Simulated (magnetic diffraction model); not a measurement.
## Solving a magnetic structure from powder neutron data: CeBeSn3

Space group I4mm (no. 107), a = 4.6860 Å, c = 10.5030 Å.

```
site  atom    x    y       z
  2a    Ce    0    0  0.3334
  4b    Sn  1/2    0  0.1037
  2a    Sn  1/2  1/2  0.2659
  2a    Be    0    0  0.0040
```

This is a made-up structure (elements placed in a structure type, unrelaxed), so the numbers test the method and describe no known phase.

Only Ce is taken to order (form factors of Ce3+); orders and moment sizes are assumed, and not adapted to the symmetry. Radiation: neutrons of λ = 2.41 Å, 3° to 80°; isotropic B of 0.54 Å² (Ce), 0.51 Å² (Sn) and 0.96 Å² (Be). The intensities are simulated: I ∝ L Σ (|F_N|² + |F_M⊥|²) for unpolarised neutrons, with F_M = 2.695 fm/μB × Σ f(s) S exp(2πi Q·r) exp(−B s²) at Q = H ± k (one set where k and −k are equivalent), only the part normal to Q counting and L = 1/(sin²θ cos θ). For a modulated order the moment at position r is S exp(−2πi k·r) + c.c., with S = m/2 for a sine wave of amplitude m and S = m(u + iv)/2 for moments turning in a plane, u and v being orthogonal unit vectors in it; the phase factor of the sum at Q = H + k is then exp(2πi H·r). Form factors are spin-only for 3d ions and dipole or tabulated for f ions, scattering lengths are Sears's of 1992, and absorption is left out. A label names one of the reflections at its angle. The strongest nuclear line in the range is 100, and lines under 0.2 are left out.

Above the ordering temperature:

```
2θ (°)    index      I
 26.53  (0 0 2)   13.0
 32.71  (1 0 1)   24.5
 42.65  (1 1 0)    7.8
 50.89  (1 0 3)   44.5
 50.94  (1 1 2)   87.5
 54.63  (0 0 4)   11.9
 61.90  (2 0 0)  100.0
 68.55  (2 0 2)    9.6
 71.68  (1 1 4)   77.4
 71.80  (2 1 1)   12.2
 77.90  (1 0 5)   21.0
```

Below it (cell unchanged):

```tsv
2θ (°)	I
23.84	1.2
26.53	13.0
29.24	0.8
31.69	1.5
32.71	24.5
33.92	1.4
42.65	7.8
42.74	0.7
48.60	0.9
49.44	0.6
50.89	44.5
50.94	87.5
51.69	0.2
52.55	0.6
53.26	0.7
54.63	11.9
61.90	100.0
61.97	0.3
67.31	0.3
68.55	9.6
69.19	0.4
69.91	0.3
71.22	0.5
71.68	77.4
71.80	12.2
72.49	0.5
74.27	0.3
74.86	0.4
77.90	21.0
```

**Question.** Find the propagation vector, then choose among these models:
A. moments turning in the plane of [001] and [100], 1.1 μB on Ce
B. a sine wave with moments along [100] (amplitudes given), 1.1 μB on Ce
C. moments turning in the plane of [100] and [010], 1.1 μB on Ce
D. a sine wave with moments along [010] (amplitudes given), 1.1 μB on Ce

The new lines index as (0 0 9/5) at 23.84°, (0 0 11/5) at 29.24°, (1 0 4/5) at 31.69° and (1 0 6/5) at 33.92°, that is as H ± k with k = (0 0 1/5). Satellites come in pairs about each point of the reciprocal lattice. Below the range, at 2.63°, lies the magnetic line (0 0 1/5) with 102.

Magnetic intensity, observed (below minus above) and for each model:

| 2θ (°) | index | observed | A | B | C | D |
| --- | --- | --- | --- | --- | --- | --- |
| 23.84 | (0 0 9/5) | 1.2 | 0.6 | 0.6 | 1.2 | 0.6 |
| 29.24 | (0 0 11/5) | 0.8 | 0.4 | 0.4 | 0.8 | 0.4 |
| 31.69 | (1 0 4/5) | 1.5 | 1.9 | 0.7 | 1.5 | 0.7 |
| 33.92 | (1 0 6/5) | 1.4 | 1.6 | 0.7 | 1.4 | 0.7 |
| 42.74 | (1 1 1/5) | 0.7 | 1.1 | 0.4 | 0.7 | 0.4 |
| 48.60 | (1 0 14/5) | 0.9 | 0.6 | 0.4 | 0.9 | 0.4 |
| 71.22 | (2 1 4/5) | 0.5 | 0.7 | 0.2 | 0.5 | 0.2 |
| 72.49 | (2 1 6/5) | 0.5 | 0.7 | 0.2 | 0.5 | 0.2 |

Model C matches.

The structure used: k = (0 0 1/5), moments turning in the plane of [100] and [010], 1.1 μB on Ce.

[Logs are printed without paths, hosts, clocks, repeated set-up lines and the standing remarks that a program may print on its own settings, such as how far it seeks lower states.]
